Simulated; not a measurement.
# GaAs wire along [110], 10 atoms a period, H-terminated: bands under strain, part 2 of 3

What gap, if any, does the GaAs wire along [110], 10 atoms a period, H-terminated have, and how does it change under strain?

DFT PBE, plane waves, PAW; relaxation of a wire's period (the session's first sound run).

So far. Step 2 (Relaxation of atoms and period): The cell's length comes to 4.184 Å with spin left out.

## Step 3: The wire at its relaxed period

This step: DFT PBE, plane waves, PAW; bands of a perfect wire.

At the relaxed period the bands are computed along the axis; those that cross an energy going forward count the channels that a perfect wire would open there.

input.yaml

```yaml
crystal:
  lattice:
    - [15.795, 0.0, 0.0]
    - [0.0, 15.479, 0.0]
    - [0.0, 0.0, 4.1837731436]
  atoms:
    - { symbol: H, position: [0.296295108, 0.348136636, 0.0] }
    - { symbol: Ga, position: [0.364939113, 0.420970045, 0.0] }
    - { symbol: As, position: [0.632133176, 0.316769586, 0.0] }
    - { symbol: H, position: [0.683397816, 0.23318601, 0.0] }
    - { symbol: Ga, position: [0.741410578, 0.434724451, 0.0] }
    - { symbol: H, position: [0.223539786, 0.570530934, 0.268301486] }
    - { symbol: H, position: [0.788344564, 0.440010104, 0.322658995] }
    - { symbol: As, position: [0.4491864, 0.690439206, 0.5] }
    - { symbol: As, position: [0.45154251, 0.429881753, 0.5] }
    - { symbol: H, position: [0.490806551, 0.214117429, 0.5] }
    - { symbol: H, position: [0.507984524, 0.768485176, 0.5] }
    - { symbol: Ga, position: [0.545714698, 0.298613795, 0.5] }
    - { symbol: Ga, position: [0.542685494, 0.559516746, 0.5] }
    - { symbol: H, position: [0.788344564, 0.440010104, 0.677341005] }
    - { symbol: H, position: [0.223539786, 0.570530934, 0.731698514] }
    - { symbol: As, position: [0.288288858, 0.566457475, 0.0] }
    - { symbol: H, position: [0.303328478, 0.78975474, 0.0] }
    - { symbol: Ga, position: [0.363202539, 0.709429454, 0.0] }
    - { symbol: As, position: [0.629558826, 0.554436014, 0.0] }
    - { symbol: H, position: [0.673445004, 0.642368615, 0.0] }
kpoints:
  mp_grid: { grid: [1, 1, 20] }
  band_path: { path: ["Γ", Z], npoints: 90 }
scf:
  occupations: { method: fermi_dirac, width: 0.05 }
hamiltonian:
  xc: pbe
output:
  dos: { e_range: [-5, 4] }
  write_potential: true
  write_density: true
  volumetric_format: npy
```

Started as:

```bash
> dft run input.yaml --threads 4 --pin off --max-ram 16384MiB --backend cpu --events-out ev --progress --plain --runs-dir out
```

Numbers of over 12 decimals in the logs are rounded to 6 here.

What it wrote:

```text
[...]
Crystal: 20 atoms, lattice volume = 1022.894 Å³
Basis set: ecut = 420 eV, 19931 PW (Γ)
Bands: 95, of which v1, the nominal top of the filled ones, is band 75 counted from 1 (74 counted from 0)
Symmetry: 2 space group operations
[...]
k-points: 11 of 20
[...]
SCF iter   1: F=—  HF=-43354.293097 eV  |F-HF|=—  |Δ(HF+E_count)|=         —  Δρ=2.42e-3  dr2=3.23e-1  ethr=1.77e-3  ⟨swp⟩=6.8  Hψ=4324  notcnv=0  defer=25
[...]
SCF iter   9: F=-43354.212338 eV  HF=-43354.212338 eV  |F-HF|=1.63e-8  |Δ(HF+E_count)|=   3.18e-7  Δρ=1.12e-6  dr2=1.58e-8  ethr=6.67e-11  ⟨swp⟩=14.3  Hψ=4403  notcnv=0
SCF 1 converged in 9 iterations: F = -43354.212338 eV  dr2 = 1.58e-8
[...]
NSCF: frozen V_eff on 91 k-points
WARN: The output density's exchange-correlation potential varies sharply where the density is thin. Do not read a vacuum level from v_tot or v_xc, or from such a field of the output density. On a cell that repeats whose density bears no net charge and no dipole along the vacuum's axis use v_es (v_loc + v_h of the components); under efield.dipole_correction with no amplitude use v_es + v_field, which holds any externa [...]
SCF converged after 9 iterations
Free energy (F): -43354.212338 eV
[...]
Internal energy: -43354.212336 eV  (E = F + TS)
E sigma→0 (E₀):  -43354.212337 eV
Entropy (-TS):   -0.000002 eV (-0.000 meV/atom)
Fermi energy:    -0.922063 eV
[...]
--- Band table (eV; the first three rows and the last of 11) ---
  k-point 0: bands = [... 71 lower, -2.9298, -2.8238, -2.6366, -1.4741, -0.3749, -0.1319, -0.0635, 0.1798, ... 16 higher]
  k-point 1: bands = [... 71 lower, -2.9327, -2.9015, -2.7350, -1.5883, -0.2149, 0.0201, 0.0803, 0.3215, ... 16 higher]
  k-point 2: bands = [... 71 lower, -3.0100, -2.9667, -2.9325, -1.8332, 0.1669, 0.3864, 0.4544, 0.6582, ... 16 higher]
  k-point 10: bands = [... 71 lower, -3.6339, -3.4442, -3.4104, -3.0249, 0.3440, 0.7402, 1.0603, 1.2723, ... 16 higher]
```

It took 3.6 min on 4 threads of Arm Neoverse V1, shared host; peak memory 5 GiB.

Numbers from this step:

| Item | Value |
| --- | --- |
| band gap | 1.099 eV |

The electronic bands at the labelled points (eV, zero at the Fermi level; v1 is the highest filled band, c1 the lowest empty one):

| point | v4 | v3 | v2 | v1 | c1 | c2 | c3 | c4 |
| --- | --- | --- | --- | --- | --- | --- | --- | --- |
| Γ | -2.01 | -1.90 | -1.71 | -0.55 | 0.55 | 0.79 | 0.86 | 1.10 |
| halfway | -2.49 | -2.29 | -2.18 | -1.57 | 1.73 | 2.00 | 2.09 | 2.26 |
| Z | -2.71 | -2.52 | -2.49 | -2.10 | 1.27 | 1.66 | 1.98 | 2.19 |

The gap is 1.10 eV, with spin left out.

The path shows a direct gap of 1.10 eV (valence top at Γ, conduction bottom at Γ).

## Step 4: At a strained period, period over the relaxed period 0.96, k-mesh 1×1×15

This step: DFT PBE, plane waves, PAW; relaxation at a fixed period.

The period is set to 0.96 times the relaxed one and the atoms relax within it: strain changes bond lengths and angles, which shifts the bands against each other. Against the first PBE run of this kind, the mesh along the wire has 15 points against 20.

The cell differs from the one that the last finished run ended in (c 4.184 → 4.016 Å).

Changes to input.yaml since step 3:

```diff
@@ -4,3 +4,3 @@
     - [0.0, 15.479, 0.0]
-    - [0.0, 0.0, 4.1837731436]
+    - [0.0, 0.0, 4.0164222179]
   atoms:
@@ -27,3 +27,3 @@
 kpoints:
-  mp_grid: { grid: [1, 1, 20] }
+  mp_grid: { grid: [1, 1, 15] }
   band_path: { path: ["Γ", Z], npoints: 90 }
@@ -33,6 +33,6 @@
   xc: pbe
+relax:
+  max_steps: 40
+  f_tol: 0.02
 output:
-  dos: { e_range: [-5, 4] }
-  write_potential: true
-  write_density: true
-  volumetric_format: npy
+  stress: true
```

What it wrote:

```text
Warning: output.stress: scf.convergence.dr2_threshold = 1e-7 eV (the SCF's general default) is looser than the 2e-9 eV advised for a printed stress (1e-10 eV for each atom of the cell: 20). What an SCF threshold leaves in a stress goes as its square root, and in the free energy as the threshold itself, and one threshold admits the most on a small cell: [figures from the program's tests cut] Every solve of this run an [...]
[...]
Crystal: 20 atoms, lattice volume = 981.978 Å³
Basis set: ecut = 420 eV, 19255 PW (Γ), exchange–correlation on 216×216×54 points (8 copies of the dense FFT grid, shifted against one another)
Bands: 95, of which v1, the nominal top of the filled ones, is band 75 counted from 1 (74 counted from 0)
Symmetry: 2 space group operations
[...]
k-points: 8 of 15
[...]
SCF iter   1: F=—  HF=-43354.049103 eV  |F-HF|=—  |Δ(HF+E_count)|=         —  Δρ=2.44e-3  dr2=2.92e-1  ethr=1.77e-3  ⟨swp⟩=7.0  Hψ=3162  notcnv=0  defer=16
[...]
SCF iter   6: F=-43353.977705 eV  HF=-43353.977700 eV  |F-HF|=5.02e-6  |Δ(HF+E_count)|=   2.35e-5  Δρ=2.35e-5  dr2=6.30e-6  ethr=6.67e-9  ⟨swp⟩=4.6  Hψ=2554  notcnv=0
SCF 1 converged in 6 iterations: F = -43353.977705 eV  dr2 = 6.30e-6
[...]
relax step   1: F+E_penalty+E_count = -43353.97770533 eV  Δ(F+E_penalty+E_count) = +0.000e0 eV  max|allowed force component| = 6.107e-1 eV/Å  Δτ_max = 0.0000 Å  (6 SCF iters, dr2 threshold 1.00e-5 eV, accepted)
[...]
SCF iter   5: F=-43354.052857 eV  HF=-43354.052868 eV  |F-HF|=1.09e-5  |Δ(HF+E_count)|=   5.87e-6  Δρ=3.32e-5  dr2=1.96e-5  ethr=1.55e-8  ⟨swp⟩=3.0  Hψ=3159  notcnv=0
SCF 2 converged in 5 iterations: F = -43354.052857 eV  dr2 = 1.96e-5
relax step   2: F+E_penalty+E_count = -43354.05285720 eV  Δ(F+E_penalty+E_count) = -7.515e-2 eV  max|allowed force component| = 2.909e-1 eV/Å  Δτ_max = 0.0651 Å  (5 SCF iters, dr2 threshold 2.33e-5 eV, accepted)
SCF iter   1: F=—  HF=-43354.059695 eV  |F-HF|=—  |Δ(HF+E_count)|=         —  Δρ=9.22e-4  dr2=5.04e-3  ethr=4.00e-5  ⟨swp⟩=3.0  Hψ=1275  notcnv=0  defer=95
[...]
SCF iter   5: F=-43354.058947 eV  HF=-43354.058948 eV  |F-HF|=7.52e-7  |Δ(HF+E_count)|=   4.14e-7  Δρ=8.10e-6  dr2=1.34e-6  ethr=3.53e-9  ⟨swp⟩=4.0  Hψ=2344  notcnv=0
SCF 3 converged in 5 iterations: F = -43354.058947 eV  dr2 = 1.34e-6
relax step   3: F+E_penalty+E_count = -43354.05894681 eV  Δ(F+E_penalty+E_count) = -6.090e-3 eV  max|allowed force component| = 5.284e-2 eV/Å  Δτ_max = 0.0263 Å  (5 SCF iters, dr2 threshold 5.29e-6 eV, accepted)
SCF iter   1: F=—  HF=-43354.059682 eV  |F-HF|=—  |Δ(HF+E_count)|=         —  Δρ=4.33e-4  dr2=1.21e-3  ethr=7.54e-6  ⟨swp⟩=2.1  Hψ=1373  notcnv=0  defer=95
[...]
SCF iter   6: F=-43354.059613 eV  HF=-43354.059613 eV  |F-HF|=2.84e-9  |Δ(HF+E_count)|=   2.73e-8  Δρ=1.17e-6  dr2=1.50e-8  ethr=6.67e-11  ⟨swp⟩=4.0  Hψ=2369  notcnv=0
SCF 4 converged in 6 iterations: F = -43354.059613 eV  dr2 = 1.50e-8
relax step   4: F+E_penalty+E_count = -43354.05961255 eV  Δ(F+E_penalty+E_count) = -6.657e-4 eV  max|allowed force component| = 8.787e-3 eV/Å  Δτ_max = 0.0103 Å  (6 SCF iters, accepted)
[...]
the band table was solved once a step of the walk had ended and its energy, with any forces and stress, was formed, with the checks that follow a solve (4028 applications of the Hamiltonian). They found nothing against the state; the energy, forces and stress were not computed again (output.eigenvalues in the input reference)
[...]
SCF converged after 6 iterations
Free energy (F): -43354.059613 eV
[...]
Internal energy: -43354.059604 eV  (E = F + TS)
E sigma→0 (E₀):  -43354.059608 eV
Entropy (-TS):   -0.000009 eV (-0.000 meV/atom)
Fermi energy:    -0.391854 eV
[...]
--- Forces (eV/Å), atoms counted from 1 ---
  atom   1  H      0.00137426    -0.00229244     0.00000000
  atom   2  Ga    -0.00031382     0.00090963     0.00000000
  atom   3  As     0.00150550     0.00135090     0.00000000
  atom   4  H      0.00041902     0.00406151     0.00000000
  atom   5  Ga    -0.00390226     0.00412000     0.00000000
  atom   6  H      0.00806192    -0.00083096     0.00040087
  atom   7  H      0.00177100     0.00000601    -0.00415178
  atom   8  As    -0.00270809    -0.00063909     0.00000000
  atom   9  As    -0.00064835    -0.00125348     0.00000000
  atom  10  H     -0.00283931    -0.00220748     0.00000000
  atom  11  H     -0.00262692    -0.00187458     0.00000000
  atom  12  Ga     0.00091337     0.00176458     0.00000000
  atom  13  Ga     0.00066913    -0.00423973     0.00000000
  atom  14  H      0.00177100     0.00000601     0.00415178
  atom  15  H      0.00806192    -0.00083096    -0.00040087
  atom  16  As    -0.00878739     0.00595917     0.00000000
  atom  17  H     -0.00179880     0.00352529     0.00000000
  atom  18  Ga    -0.00390224    -0.00265176     0.00000000
  atom  19  As     0.00417388    -0.00309529     0.00000000
  atom  20  H     -0.00119584    -0.00175270     0.00000000
  max |Σ_I F_I| component: 3.46e-5 eV/Å
--- Stress (GPa, compression-positive) ---
       -0.005555      -0.002630       0.000000
       -0.002630      -0.008114       0.000000
        0.000000       0.000000       1.231688
  P = ⅓ Tr σ = 0.4060 GPa (4.060 kbar)
--- Band table (eV; the first three rows and the last of 8) ---
  k-point 0: bands = [... 71 lower, -2.9033, -2.4075, -2.2148, -0.8766, 0.0937, 0.3657, 0.4979, 0.6198, ... 16 higher]
  k-point 1: bands = [... 71 lower, -2.9017, -2.6303, -2.4373, -1.1294, 0.3698, 0.5973, 0.7518, 0.8883, ... 16 higher]
  k-point 2: bands = [... 71 lower, -2.9973, -2.9239, -2.8737, -1.6095, 0.8372, 0.9833, 1.2279, 1.3662, ... 16 higher]
  k-point 7: bands = [... 71 lower, -3.6318, -3.3681, -3.3015, -2.9204, 0.3423, 0.7901, 1.1775, 1.2988, ... 16 higher]
--- Relaxed structure (4 steps of the walk, 4 accepted, 0 SCFs on fresh bases) ---
  F+E_penalty+E_count = -43354.05961255 eV   max|allowed force component| = 8.787e-3 eV/Å
  atoms:
    - { symbol: H, position: [0.292231, 0.349830, 0.0] }
    - { symbol: Ga, position: [0.362134, 0.421269, 0.0] }
    - { symbol: As, position: [0.635000, 0.316018, 0.0] }
    - { symbol: H, position: [0.686087, 0.232373, 0.0] }
    - { symbol: Ga, position: [0.743670, 0.434249, 0.0] }
    - { symbol: H, position: [0.220545, 0.571048, 0.276897] }
    - { symbol: H, position: [0.792763, 0.439314, 0.329334] }
    - { symbol: As, position: [0.449805, 0.690598, 0.5] }
    - { symbol: As, position: [0.452354, 0.429421, 0.5] }
    - { symbol: H, position: [0.488855, 0.213788, 0.5] }
    - { symbol: H, position: [0.508032, 0.769023, 0.5] }
    - { symbol: Ga, position: [0.545250, 0.297036, 0.5] }
    - { symbol: Ga, position: [0.542476, 0.559395, 0.5] }
    - { symbol: H, position: [0.792763, 0.439314, 0.670666] }
    - { symbol: H, position: [0.220545, 0.571048, 0.723103] }
    - { symbol: As, position: [0.285890, 0.567207, 0.0] }
    - { symbol: H, position: [0.300213, 0.790321, 0.0] }
    - { symbol: Ga, position: [0.360416, 0.710412, 0.0] }
    - { symbol: As, position: [0.632854, 0.554204, 0.0] }
    - { symbol: H, position: [0.675805, 0.642501, 0.0] }
```

It took 3.9 min on 4 threads; peak memory 4.9 GiB.

Step by step:

| step | energy less that of the first step (eV) | largest force component (eV/Å) |
| --- | --- | --- |
| 1 | 0.0000 | 0.6107 |
| 2 | -0.0752 | 0.2909 |
| 3 | -0.0812 | 0.0528 |
| 4 | -0.0819 | 0.0088 |

Forces are held to the 2 operations that the run works with; a distortion that breaks them can't arise in this run.

The atoms that moved most (Å):

| atom | dx | dy | dz | length |
| --- | --- | --- | --- | --- |
| H14 | 0.070 | -0.011 | -0.027 | 0.076 |
| H7 | 0.070 | -0.011 | 0.027 | 0.076 |
| H1 | -0.064 | 0.026 | 0.000 | 0.069 |
| H6 | -0.047 | 0.008 | 0.035 | 0.059 |
| H15 | -0.047 | 0.008 | -0.035 | 0.059 |
| As19 | 0.052 | -0.004 | 0.000 | 0.052 |
| H17 | -0.049 | 0.009 | 0.000 | 0.050 |
| As3 | 0.045 | -0.012 | 0.000 | 0.047 |

The relaxed structure:

```cif
data_structure
_symmetry_space_group_name_H-M 'P 1'
_symmetry_Int_Tables_number 1
_cell_length_a 15.7950
_cell_length_b 15.4790
_cell_length_c 4.0164
_cell_angle_alpha 90.000
_cell_angle_beta 90.000
_cell_angle_gamma 90.000
_cell_volume 981.98
loop_
_atom_site_label
_atom_site_type_symbol
_atom_site_fract_x
_atom_site_fract_y
_atom_site_fract_z
_atom_site_occupancy
H1 H 0.29223 0.34983 0.00000 1
Ga2 Ga 0.36213 0.42127 0.00000 1
As3 As 0.63500 0.31602 0.00000 1
H4 H 0.68609 0.23237 0.00000 1
Ga5 Ga 0.74367 0.43425 0.00000 1
H6 H 0.22055 0.57105 0.27690 1
H7 H 0.79276 0.43931 0.32933 1
As8 As 0.44980 0.69060 0.50000 1
As9 As 0.45235 0.42942 0.50000 1
H10 H 0.48885 0.21379 0.50000 1
H11 H 0.50803 0.76902 0.50000 1
Ga12 Ga 0.54525 0.29704 0.50000 1
Ga13 Ga 0.54248 0.55939 0.50000 1
H14 H 0.79276 0.43931 0.67067 1
H15 H 0.22055 0.57105 0.72310 1
As16 As 0.28589 0.56721 0.00000 1
H17 H 0.30021 0.79032 0.00000 1
Ga18 Ga 0.36042 0.71041 0.00000 1
As19 As 0.63285 0.55420 0.00000 1
H20 H 0.67580 0.64250 0.00000 1
```

This step gave:

```
band gap : 0.9703 eV
```

The electronic bands at the labelled points (eV, zero at the Fermi level; v1 is the highest filled band, c1 the lowest empty one):

| point | v4 | v3 | v2 | v1 | c1 | c2 | c3 | c4 |
| --- | --- | --- | --- | --- | --- | --- | --- | --- |
| Γ | -2.51 | -2.02 | -1.82 | -0.48 | 0.49 | 0.76 | 0.89 | 1.01 |
| halfway | -2.94 | -2.74 | -2.64 | -1.92 | 1.30 | 1.63 | 1.70 | 1.86 |
| Z | -3.25 | -2.97 | -2.93 | -2.54 | 0.72 | 1.17 | 1.57 | 1.74 |

The gap is 0.970 eV, against 1.10 eV under PBE at the relaxed period.

## Step 5: At a strained period, period over the relaxed period 0.98, k-mesh 1×1×15

The period is set to 0.98 times the relaxed one and the atoms relax within it: strain changes bond lengths and angles, which shifts the bands against each other. Against the first PBE run of this kind, the mesh along the wire has 15 points against 20.

The cell differs from the one that the last finished run ended in (c 4.016 → 4.100 Å).

Changes to input.yaml since step 4:

```diff
@@ -4,3 +4,3 @@
     - [0.0, 15.479, 0.0]
-    - [0.0, 0.0, 4.0164222179]
+    - [0.0, 0.0, 4.1000976808]
   atoms:
```

What it wrote:

```text
[...]
Crystal: 20 atoms, lattice volume = 1002.436 Å³
Basis set: ecut = 420 eV, 19587 PW (Γ), exchange–correlation on 216×216×60 points (8 copies of the dense FFT grid, shifted against one another)
Bands: 95, of which v1, the nominal top of the filled ones, is band 75 counted from 1 (74 counted from 0)
Symmetry: 2 space group operations
[...]
- { symbol: Ga, position: [0.542499, 0.559360, 0.5] }
    - { symbol: H, position: [0.790254, 0.439706, 0.673660] }
    - { symbol: H, position: [0.222112, 0.570756, 0.727418] }
    - { symbol: As, position: [0.287171, 0.566935, 0] }
    - { symbol: H, position: [0.301879, 0.790192, 0] }
    - { symbol: Ga, position: [0.361878, 0.710055, 0] }
    - { symbol: As, position: [0.631056, 0.554379, 0] }
    - { symbol: H, position: [0.674465, 0.642469, 0] }
[key lines of the parts left out:]
SCF converged after 5 iterations
Free energy (F): -43354.174954 eV
Fermi energy:    -0.663470 eV
P = ⅓ Tr σ = 0.1919 GPa (1.919 kbar)
```

Wall time 3.9 min (4 threads); peak memory 5 GiB.

Relaxation path:

| step | energy less that of the first step (eV) | largest force component (eV/Å) |
| --- | --- | --- |
| 1 | 0.0000 | 0.2913 |
| 2 | -0.0179 | 0.1464 |
| 3 | -0.0195 | 0.0225 |
| 4 | -0.0197 | 0.0046 |

The run keeps the 2 symmetry operations that it works with, so distortions that break them were not tested.

The atoms that moved most (Å):

| atom | dx | dy | dz | length |
| --- | --- | --- | --- | --- |
| H1 | -0.034 | 0.017 | 0.000 | 0.038 |
| H7 | 0.030 | -0.005 | 0.015 | 0.034 |
| H14 | 0.030 | -0.005 | -0.015 | 0.034 |
| H6 | -0.023 | 0.003 | 0.018 | 0.029 |
| H15 | -0.023 | 0.003 | -0.018 | 0.029 |
| H4 | 0.027 | -0.004 | 0.000 | 0.028 |
| As3 | 0.023 | -0.007 | 0.000 | 0.024 |
| H17 | -0.023 | 0.007 | 0.000 | 0.024 |

Final coordinates:

```cif
data_structure
_symmetry_space_group_name_H-M 'P 1'
_symmetry_Int_Tables_number 1
_cell_length_a 15.7950
_cell_length_b 15.4790
_cell_length_c 4.1001
_cell_angle_alpha 90.000
_cell_angle_beta 90.000
_cell_angle_gamma 90.000
_cell_volume 1002.44
loop_
_atom_site_label
_atom_site_type_symbol
_atom_site_fract_x
_atom_site_fract_y
_atom_site_fract_z
_atom_site_occupancy
H1 H 0.29413 0.34922 0.00000 1
Ga2 Ga 0.36362 0.42115 0.00000 1
As3 As 0.63359 0.31631 0.00000 1
H4 H 0.68512 0.23293 0.00000 1
Ga5 Ga 0.74237 0.43464 0.00000 1
H6 H 0.22211 0.57076 0.27258 1
H7 H 0.79025 0.43971 0.32634 1
As8 As 0.44949 0.69050 0.50000 1
As9 As 0.45206 0.42944 0.50000 1
H10 H 0.48986 0.21374 0.50000 1
H11 H 0.50816 0.76861 0.50000 1
Ga12 Ga 0.54560 0.29752 0.50000 1
Ga13 Ga 0.54250 0.55936 0.50000 1
H14 H 0.79025 0.43971 0.67366 1
H15 H 0.22211 0.57076 0.72742 1
As16 As 0.28717 0.56693 0.00000 1
H17 H 0.30188 0.79019 0.00000 1
Ga18 Ga 0.36188 0.71006 0.00000 1
As19 As 0.63106 0.55438 0.00000 1
H20 H 0.67447 0.64247 0.00000 1
```

The gap is 1.05 eV, against 1.10 eV under PBE at the relaxed period.

(Part 2 of 3 ends here.)

[Logs are printed without paths, hosts, clocks, repeated set-up lines and the standing remarks that a program may print on its own settings, such as how far it seeks lower states.]

[Hosts, paths, dates, database ids (printed as entryN), source tags and the programs' standing remarks are cut or masked in the printed files.]
